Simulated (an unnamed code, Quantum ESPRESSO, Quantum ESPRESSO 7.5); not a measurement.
# germanene, 1 layer: response to a perpendicular field

How does germanene, 1 layer respond to a gate-like field without added charge?

Method: plane-wave DFT, PBEsol, GBRV ultrasoft pseudopotentials (geometry and cross-check by the unnamed code with PAW datasets; geometry under PBE), in Quantum ESPRESSO 7.5.

## 1. The structure

The cell holds 2 atoms: 2 Ge. Cell: a = 4.060 Å, b = 4.060 Å, c = 17.690 Å, α = 90.0°, β = 90.0°, γ = 120.0°. It derives from Ge. Vacuum lies along c.

## 2. Geometry from the unnamed code

The geometry comes first, from a plane-wave PAW code, so that the later runs on this slab share one structure.

Input file input.yaml:

```yaml
crystal:
  lattice:
    - [4.06, 0.0, 0.0]
    - [-2.03, 3.5160631394, 0.0]
    - [0.0, 0.0, 17.69]
  atoms:
    - { symbol: Ge, position: [0.6666666667, 0.3333333333, 0.4804974562] }
    - { symbol: Ge, position: [0.3333333333, 0.6666666667, 0.5195025438] }
kpoints:
  mp_grid: { grid: [12, 12, 1] }
hamiltonian:
  xc: pbe
scf:
  occupations: { method: fermi_dirac, width: 0.05 }
  convergence: { dr2_threshold: 1.0e-08 }
efield:
  axis: 3
  dipole_correction: true
  ramp_position: 0.97
  ramp_width: 0.04
relax:
  f_tol: 0.01
  cell: { fix: [c, alpha, beta] }
output:
  write_potential: true
  write_density: true
  volumetric_format: npy
```

Started as:

```
dft run input.yaml --threads 4 --pin off --max-ram 8192MiB --backend cpu --events-out ev --progress --plain --runs-dir out
```

Numbers of over 12 decimals in the logs are rounded to 6 here.

What it wrote:

```text
Warning: relax.cell: scf.convergence.dr2_threshold = 1e-8 eV is looser than the 2e-10 eV advised for a relaxation that steers and ends on the stress (1e-10 eV for each atom of the cell: 2). What an SCF threshold leaves in a stress goes as its square root, and in the free energy as the threshold itself, and one threshold admits the most on a small cell: [figures from the program's tests cut] Set scf.convergence.dr2_threshold to 2e-10 eV or tighter. The threshold is an SCF's pass mark: one that does not reach it within its budget of iterations ends unconverged, or closes short of it on a stop that the run arms, and scf.convergence.dr2_threshold's page says what that costs each kind of run
Engine: dft, aarch64-unknown-linux-gnu
Pseudopotentials: kind: paw
Pseudopotential: Ge, paw, valence charge 14, recommended cutoff 420 eV (normal), Ge.paw
Functional definition: PBE
  parameter kappa = 0.804
  parameter beta = 0.066725
  exchange = pbe_x(kappa = kappa, mu = beta*pi^2/3)
  correlation = pbe_c(beta = beta)
Crystal: 2 atoms, lattice volume = 252.529 Å³
Basis set: ecut = 420 eV, 4919 PW (Γ), exchange–correlation on 60×60×240 points (8 copies of the dense FFT grid, shifted against one another)
Bands: 18, of which v1, the nominal top of the filled ones, is band 14 counted from 1 (13 counted from 0)
Symmetry: 6 space group operations
k-points: 19 of 144 (time reversal used)
Non-local potential: Ge, projectors of the file, l = 0: 2, l = 1: 2, l = 2: 3, l = 3: 1
PAW form: soft (Blöchl's): semilocal exchange-correlation on the pseudo side does not see the compensation charge
PAW one-centre angular grid: Ge, 590 points (default); XC on 64 Gauss nodes
Initial density: superposition of atomic densities (neutral atoms: chi_scale 0, normalization atom), corrected by the library's trained network
Initial wavefunctions: pseudopotential atomic-orbital guess
Functional: x = pbe(κ = 0.804, μ = 0.219515), c = pbe(β = 0.066725)
SCF iter   1: F=—  HF=-8589.010336 eV  |F-HF|=—  |Δ(HF+E_count)|=         —  Δρ=9.77e-4  dr2=3.51e-3  ethr=1.77e-3  p=0.000 e·Å  D=4.43e-5 V/Å  ΔV_dip=-0.00 eV  dr2_dipole=1.53e-9  V_vac-E_F(+/−)=4.45/4.45 eV  ⟨swp⟩=6.4  Hψ=1776  notcnv=0
efield: sawtooth ramp at fractional position 0.9700 (set: `efield.ramp_position`, or a place that a band, a saddle search or an elastic batch's reference lends), width 0.0400; the density the first Hamiltonian is built on has a dipole p = 0.000 e·Å; the dipole correction subtracts the counter field D = 4.43e-5 V/Å, which shifts the + side's vacuum level by -0.00 eV against the − side's; the planar-averaged density in the ramp window peaks in size at 1.1e-5 e/Å³
preconditioner: auto → LDOS  [metal: Δε(μ)=0.000 eV  Ē_g=8.393 eV  σ=0.050 eV  W_gap=0.00  n_scr=28 (ndim 8)  ℏωp=6.6 eV  f_vac=0.741  D(μ)=0.28/eV (n_scr^D=2)  β→1.0]
SCF iter   2: F=—  HF=-8589.010193 eV  |F-HF|=—  |Δ(HF+E_count)|=   1.43e-4  Δρ=4.72e-4  dr2=4.16e-4  ethr=1.25e-5  p=0.000 e·Å  D=6.51e-6 V/Å  ΔV_dip=-0.00 eV  dr2_dipole=1.38e-12  V_vac-E_F(+/−)=4.48/4.48 eV  ⟨swp⟩=2.1  Hψ=837  notcnv=0
SCF iter   3: F=—  HF=-8589.010060 eV  |F-HF|=—  |Δ(HF+E_count)|=   1.33e-4  Δρ=1.23e-4  dr2=4.12e-5  ethr=1.49e-6  p=0.000 e·Å  D=7.35e-6 V/Å  ΔV_dip=-0.00 eV  dr2_dipole=1.50e-11  V_vac-E_F(+/−)=4.48/4.48 eV  ⟨swp⟩=2.0  Hψ=645  notcnv=0
SCF iter   4: F=—  HF=-8589.010022 eV  |F-HF|=—  |Δ(HF+E_count)|=   3.83e-5  Δρ=3.28e-5  dr2=2.64e-6  ethr=1.47e-7  p=0.000 e·Å  D=7.86e-6 V/Å  ΔV_dip=-0.00 eV  dr2_dipole=2.22e-11  V_vac-E_F(+/−)=4.47/4.47 eV  ⟨swp⟩=2.0  Hψ=609  notcnv=0
SCF iter   5: F=—  HF=-8589.010027 eV  |F-HF|=—  |Δ(HF+E_count)|=   5.24e-6  Δρ=6.22e-6  dr2=9.40e-8  ethr=9.44e-9  p=0.000 e·Å  D=6.41e-6 V/Å  ΔV_dip=-0.00 eV  dr2_dipole=1.91e-11  V_vac-E_F(+/−)=4.47/4.47 eV  ⟨swp⟩=2.0  Hψ=609  notcnv=0
SCF iter   6: F=-8589.010027 eV  HF=-8589.010027 eV  |F-HF|=3.39e-8  |Δ(HF+E_count)|=   2.23e-7  Δρ=1.88e-6  dr2=7.34e-9  ethr=3.57e-11  p=0.000 e·Å  D=7.73e-6 V/Å  ΔV_dip=-0.00 eV  dr2_dipole=1.13e-11  V_vac-E_F(+/−)=4.47/4.47 eV  ⟨swp⟩=8.9  Hψ=1964  notcnv=0
SCF 1 converged in 6 iterations: F = -8589.010027 eV  dr2 = 7.34e-9
  greatest PAW one-centre occupation: 0.998 electrons in one spin orbital (limit 2), on the Ge atom at site 0 (counted from 0), in its partial waves of l = 2
relax step   1: F+E_penalty+E_count = -8589.01002703 eV  Δ(F+E_penalty+E_count) = +0.000e0 eV  max|allowed force component| = 6.437e-2 eV/Å  Δτ_max = 0.0000 Å  P = -0.123 GPa  Ω = 252.529 Å³  fix = [c, alpha, beta]  reactions: c -0.028 GPa  (6 SCF iters, accepted)
Crystal: 2 atoms, lattice volume = 251.473 Å³
Initial density: handed on by an earlier stage of this run
Initial wavefunctions: those handed on with the density
iter 1 solved again at ethr=1.54e-7 eV; its pass at ethr=3.10e-3 eV (dr2=4.31e-5 eV) is discarded
SCF iter   1: F=—  HF=-8589.011270 eV  |F-HF|=—  |Δ(HF+E_count)|=         —  Δρ=1.61e-4  dr2=4.16e-5  ethr=1.54e-7  p=0.000 e·Å  D=9.15e-6 V/Å  ΔV_dip=-0.00 eV  dr2_dipole=1.89e-11  V_vac-E_F(+/−)=4.47/4.47 eV  ⟨swp⟩=2.9  Hψ=2078  notcnv=0
efield: sawtooth ramp at fractional position 0.9700 (set: `efield.ramp_position`, or a place that a band, a saddle search or an elastic batch's reference lends), width 0.0400; the density the first Hamiltonian is built on has a dipole p = 0.000 e·Å; the dipole correction subtracts the counter field D = 9.15e-6 V/Å, which shifts the + side's vacuum level by -0.00 eV against the − side's; the planar-averaged density in the ramp window peaks in size at 9.3e-6 e/Å³
preconditioner: auto → LDOS  [insulator: Δε(μ)=0.486 eV  Ē_g=22.364 eV  σ=0.050 eV  W_gap=0.50  n_scr=28 (ndim 8)  ℏωp=12.4 eV  f_vac=0.737  D(μ)=0.28/eV (n_scr^D=2)  ε∞_Penn≈1.3  β→1.0]
SCF iter   2: F=—  HF=-8589.011273 eV  |F-HF|=—  |Δ(HF+E_count)|=   2.60e-6  Δρ=3.86e-5  dr2=4.57e-6  ethr=1.49e-7  p=0.000 e·Å  D=7.22e-6 V/Å  ΔV_dip=-0.00 eV  dr2_dipole=4.20e-11  V_vac-E_F(+/−)=4.47/4.47 eV  ⟨swp⟩=3.0  Hψ=619  notcnv=0
SCF iter   3: F=—  HF=-8589.011277 eV  |F-HF|=—  |Δ(HF+E_count)|=   3.96e-6  Δρ=1.14e-5  dr2=4.37e-7  ethr=1.63e-8  p=0.000 e·Å  D=9.58e-6 V/Å  ΔV_dip=-0.00 eV  dr2_dipole=5.33e-11  V_vac-E_F(+/−)=4.47/4.47 eV  ⟨swp⟩=2.1  Hψ=598  notcnv=0
SCF iter   4: F=—  HF=-8589.011277 eV  |F-HF|=—  |Δ(HF+E_count)|=   2.98e-8  Δρ=2.00e-6  dr2=1.18e-8  ethr=1.56e-9  p=0.000 e·Å  D=7.43e-6 V/Å  ΔV_dip=-0.00 eV  dr2_dipole=2.13e-11  V_vac-E_F(+/−)=4.47/4.47 eV  ⟨swp⟩=2.0  Hψ=571  notcnv=0
SCF iter   5: F=-8589.011277 eV  HF=-8589.011277 eV  |F-HF|=7.20e-10  |Δ(HF+E_count)|=   6.41e-9  Δρ=6.45e-7  dr2=7.70e-10  ethr=3.57e-11  p=0.000 e·Å  D=8.95e-6 V/Å  ΔV_dip=-0.00 eV  dr2_dipole=1.30e-11  V_vac-E_F(+/−)=4.47/4.47 eV  ⟨swp⟩=7.9  Hψ=1918  notcnv=0
SCF 2 converged in 5 iterations: F = -8589.011277 eV  dr2 = 7.70e-10
relax step   2: F+E_penalty+E_count = -8589.01127678 eV  Δ(F+E_penalty+E_count) = -1.250e-3 eV  max|allowed force component| = 1.753e-2 eV/Å  Δτ_max = 0.0048 Å  P = -0.056 GPa  Ω = 251.473 Å³  energy of the carried Pulay correction = +3.075e-5 eV  fix = [c, alpha, beta]  reactions: c -0.008 GPa  (5 SCF iters, accepted)
Crystal: 2 atoms, lattice volume = 250.409 Å³
iter 1 solved again at ethr=1.54e-7 eV; its pass at ethr=3.10e-3 eV (dr2=4.30e-5 eV) is discarded
SCF iter   1: F=—  HF=-8589.011589 eV  |F-HF|=—  |Δ(HF+E_count)|=         —  Δρ=1.05e-4  dr2=4.51e-5  ethr=1.54e-7  p=0.000 e·Å  D=9.26e-6 V/Å  ΔV_dip=-0.00 eV  dr2_dipole=1.52e-11  V_vac-E_F(+/−)=4.48/4.48 eV  ⟨swp⟩=2.9  Hψ=2029  notcnv=0
efield: sawtooth ramp at fractional position 0.9700 (set: `efield.ramp_position`, or a place that a band, a saddle search or an elastic batch's reference lends), width 0.0400; the density the first Hamiltonian is built on has a dipole p = 0.000 e·Å; the dipole correction subtracts the counter field D = 9.26e-6 V/Å, which shifts the + side's vacuum level by -0.00 eV against the − side's; the planar-averaged density in the ramp window peaks in size at 9.6e-6 e/Å³
preconditioner: auto → LDOS  [metal: Δε(μ)=0.486 eV  Ē_g=22.380 eV  σ=0.050 eV  W_gap=0.50  n_scr=28 (ndim 8)  ℏωp=12.4 eV  f_vac=0.737  D(μ)=0.28/eV (n_scr^D=2)  β→1.0]
SCF iter   2: F=—  HF=-8589.011581 eV  |F-HF|=—  |Δ(HF+E_count)|=   8.03e-6  Δρ=4.97e-5  dr2=1.02e-5  ethr=1.54e-7  p=0.000 e·Å  D=7.82e-6 V/Å  ΔV_dip=-0.00 eV  dr2_dipole=3.35e-11  V_vac-E_F(+/−)=4.47/4.47 eV  ⟨swp⟩=2.5  Hψ=610  notcnv=0
SCF iter   3: F=—  HF=-8589.011575 eV  |F-HF|=—  |Δ(HF+E_count)|=   6.07e-6  Δρ=8.68e-6  dr2=1.82e-7  ethr=3.63e-8  p=0.000 e·Å  D=9.40e-6 V/Å  ΔV_dip=-0.00 eV  dr2_dipole=2.06e-11  V_vac-E_F(+/−)=4.47/4.47 eV  ⟨swp⟩=2.5  Hψ=593  notcnv=0
SCF iter   4: F=—  HF=-8589.011582 eV  |F-HF|=—  |Δ(HF+E_count)|=   6.51e-6  Δρ=2.13e-6  dr2=7.66e-9  ethr=3.57e-11  p=0.000 e·Å  D=7.75e-6 V/Å  ΔV_dip=-0.00 eV  dr2_dipole=1.77e-11  V_vac-E_F(+/−)=4.47/4.47 eV  ⟨swp⟩=6.9  Hψ=2222  notcnv=0
SCF iter   5: F=-8589.011582 eV  HF=-8589.011582 eV  |F-HF|=2.37e-9  |Δ(HF+E_count)|=   6.54e-9  Δρ=5.51e-7  dr2=4.64e-10  ethr=2.74e-11  p=0.000 e·Å  D=8.78e-6 V/Å  ΔV_dip=-0.00 eV  dr2_dipole=1.74e-12  V_vac-E_F(+/−)=4.47/4.47 eV  ⟨swp⟩=7.3  Hψ=1878  notcnv=0
SCF 3 converged in 5 iterations: F = -8589.011582 eV  dr2 = 4.64e-10
relax step   3: F+E_penalty+E_count = -8589.01158171 eV  Δ(F+E_penalty+E_count) = -3.049e-4 eV  max|allowed force component| = 1.289e-4 eV/Å  Δτ_max = 0.0010 Å  P = +0.002 GPa  Ω = 250.409 Å³  energy of the carried Pulay correction = +6.191e-5 eV  fix = [c, alpha, beta]  reactions: c -0.000 GPa  (5 SCF iters, accepted)
Initial wavefunctions: pseudopotential atomic-orbital guess (no wavefunctions were taken with the density)
iter 1 solved again at ethr=1.82e-7 eV; its pass at ethr=3.10e-3 eV (dr2=5.08e-5 eV) is discarded
SCF iter   1: F=—  HF=-8589.011515 eV  |F-HF|=—  |Δ(HF+E_count)|=         —  Δρ=2.55e-6  dr2=4.53e-9  ethr=1.82e-7  p=0.000 e·Å  D=8.78e-6 V/Å  ΔV_dip=-0.00 eV  dr2_dipole=2.55e-12  V_vac-E_F(+/−)=4.47/4.47 eV  ⟨swp⟩=3.4  Hψ=2689  notcnv=0
efield: sawtooth ramp at fractional position 0.9700 (set: `efield.ramp_position`, or a place that a band, a saddle search or an elastic batch's reference lends), width 0.0400; the density the first Hamiltonian is built on has a dipole p = 0.000 e·Å; the dipole correction subtracts the counter field D = 8.78e-6 V/Å, which shifts the + side's vacuum level by -0.00 eV against the − side's; the planar-averaged density in the ramp window peaks in size at 9.6e-6 e/Å³
eigensolver tolerance schedule: the retry pair's looser diagonalisation over-reported the residual by 11222.84 of it (diagonalisation noise at 1.92 of the residual, at the tolerance the schedule requests for it); recorded, not acted on — ethr = c·dr2/N_el stays at c = 1.0e-1
preconditioner: auto → LDOS  [metal: Δε(μ)=0.482 eV  Ē_g=22.377 eV  σ=0.050 eV  W_gap=0.50  n_scr=28 (ndim 8)  ℏωp=12.4 eV  f_vac=0.738  D(μ)=0.28/eV (n_scr^D=2)  β→1.0]
SCF iter   2: F=—  HF=-8589.011521 eV  |F-HF|=—  |Δ(HF+E_count)|=   5.96e-6  Δρ=6.64e-7  dr2=1.05e-9  ethr=1.62e-11  p=0.000 e·Å  D=8.00e-6 V/Å  ΔV_dip=-0.00 eV  dr2_dipole=8.93e-12  V_vac-E_F(+/−)=4.47/4.47 eV  ⟨swp⟩=8.3  Hψ=2695  notcnv=0
SCF iter   3: F=-8589.011521 eV  HF=-8589.011521 eV  |F-HF|=1.27e-10  |Δ(HF+E_count)|=  3.44e-10  Δρ=3.46e-7  dr2=2.36e-10  ethr=3.74e-12  p=0.000 e·Å  D=9.14e-6 V/Å  ΔV_dip=-0.00 eV  dr2_dipole=1.05e-11  V_vac-E_F(+/−)=4.47/4.47 eV  ⟨swp⟩=5.0  Hψ=1901  notcnv=0
SCF 4 converged in 3 iterations: F = -8589.011521 eV  dr2 = 2.36e-10
relax step   4: F+E_penalty+E_count = -8589.01152106 eV  Δ(F+E_penalty+E_count) = +6.065e-5 eV  max|allowed force component| = 1.254e-4 eV/Å  Δτ_max = 0.0000 Å  P = +0.002 GPa  Ω = 250.409 Å³  fix = [c, alpha, beta]  reactions: c -0.000 GPa  stress off target by 2.76e-3 GPa on what of the cell is left free  SCF on the basis re-selected at this cell (its energy is not comparable with the rows above)  (3 SCF iters)
basis re-selected at this cell: Δ(F+E_penalty+E_count) = +6.065e-5 eV, ΔP = +0.000 GPa vs the last step (what re-selecting the basis moved, of the pressure what is left beyond the Pulay correction that the steps carried, after the strain that the cell walked since its last selection, with what the two solves' SCF thresholds leave and, on support functions, any second-order correction that the steps lacked; it is no m [...]
SCF converged after 3 iterations
Free energy (F): -8589.011521 eV
Harris-Foulkes:  -8589.011521 eV  (|F-HF|=1.27e-10)
Internal energy: -8589.009586 eV  (E = F + TS)
E sigma→0 (E₀):  -8589.010553 eV
Entropy (-TS):   -0.001935 eV (-0.968 meV/atom)
Fermi energy:    -2.159362 eV
Dipole field:    D = 0.000005 V/Å  (p = 0.000007 e·Å, saw-weighted, corrected)
Work function:   Φ+ = 4.4677 eV   Φ− = 4.4678 eV
Levels:          The Fermi level and band energies are counted from a zero that moves with the ramp; work functions are not
--- Per-component energies (eV) ---
  E_band       = -587.268945
  E_kinetic    = 219.987286
  E_local      = -16387.262250  (includes V_loc(G=0)·N_el)
  E_nonlocal   = 834.228316
  E_hartree    = 7746.481624
  E_xc         = -149.450814
  E_vxc        = -126.710195  (∫ρ·V_xc dr)
  E_paw        = -4036.755813  (= ΣΔE_a)
  E_vpaw       = -620.475059  (= ΣTr[D̂ρ^β])
  E_aug_tail   = 0.000617  (compensation charges beyond the density's cutoff)
  E_efield     = 0.000000  (sawtooth field / dipole correction)
  E_vefield    = -0.000026  (∫n·V_field dr)
  E_ewald      = 3183.761448
  E_smearing   = -0.001935  (= −TS)
  E_closure    = 0.000000  (closes the sum)
  Σ components = -8589.011521   (vs F -8589.011521, Δ=0.00e0)
--- Forces (eV/Å), atoms counted from 1 ---
  atom   1  Ge     0.00000000     0.00000000     0.00012731
  atom   2  Ge     0.00000000     0.00000000    -0.00012346
  max |Σ_I F_I| component: 3.86e-6 eV/Å
--- Stress (GPa, compression-positive) ---
        0.002760       0.000000       0.000000
        0.000000       0.002760      -0.000000
        0.000000      -0.000000      -0.000046
  P = ⅓ Tr σ = 0.0018 GPa (0.018 kbar)
--- Band table (eV; the first three rows and the last of 19) ---
  k-point 0: bands = [... 10 lower, -13.4216, -5.6783, -2.6411, -2.6411, -1.6903, 0.1630, 1.6947, 1.6947]
  k-point 1: bands = [... 10 lower, -13.3460, -5.7392, -3.5025, -2.7983, -0.8201, 0.1979, 1.5978, 1.9827]
  k-point 2: bands = [... 10 lower, -13.1208, -6.1526, -4.2377, -3.1602, -0.2089, 0.2572, 1.8516, 2.4685]
  k-point 18: bands = [... 10 lower, -10.3947, -10.3947, -5.8810, -2.1594, -2.1593, 2.2559, 4.0512, 4.0512]
--- Relaxed structure (3 steps of the walk, 3 accepted, 1 SCFs on fresh bases) ---
  F+E_penalty+E_count = -8589.01152106 eV   max|allowed force component| = 1.254e-4 eV/Å   (the final SCF, on the basis selected at the relaxed cell)
  cell:  # Å, volume = 250.4089 Å³
    - [4.042924, -1.2638537356390995e-18, 0]
    - [-2.021462, 3.501275, 0]
    - [0, 0, 17.69]
  atoms:
    - { symbol: Ge, position: [0.666667, 0.333333, 0.480825] }
    - { symbol: Ge, position: [0.333333, 0.666667, 0.519175] }
```

The job ended after 6.5 s (4 threads of Arm Neoverse V2, shared host; peak memory 0.5 GiB; 24 s of CPU time).

Step by step:

```
step  energy less that of the first step (eV)  largest force component (eV/Å)  pressure (GPa)  volume (Å³)
   1                                   0.0000                          0.0644           -0.12       252.53
   2                                  -0.0012                          0.0175           -0.06       251.47
   3                                  -0.0016                          0.0001            0.00       250.41
  4*                                  -0.0015                          0.0001            0.00       250.41
```

Relaxation steps marked * repeat the geometry before them on a plane-wave basis chosen anew for their cell, so energy and pressure can jump there.

```
cell as run  before  after  change
      a (Å)   4.060  4.043  -0.4 %
      b (Å)   4.060  4.043  -0.4 %
```

Final coordinates:

```
Ge
1.0
     4.04292    0.00000    0.00000
    -2.02146    3.50128    0.00000
     0.00000    0.00000   17.69000
Ge
2
Direct
  0.66667 0.33333 0.48082
  0.33333 0.66667 0.51918
```

Numbers from this step:

| Quantity | Value |
| --- | --- |
| free energy | -8589.0115 eV |
| energy at zero smearing | -8589.0106 eV |
| smearing term TS | 0.001935 eV |
| Fermi energy | -2.159 eV |
| gap by band count | 4.04e-6 eV |
| symmetry operations | 6 |
| work function of the upper face | 4.468 eV |
| work function of the lower face | 4.468 eV |
| dipole along the normal | 7.25e-6 e·Å |

(Part 1 of 6 ends here.)

[Logs are printed without paths, hosts, clocks, repeated set-up lines and the standing remarks that a program may print on its own settings, such as how far it seeks lower states.]

[Hosts, paths, dates, database ids (printed as entryN), source tags and the programs' standing remarks are cut or masked in the printed files.]

[Maps of the electrostatic potential energy from the unnamed code leave out the sawtooth potential of an applied field or a dipole correction, so their vacuum need not be flat; planar profiles and work functions include it.]
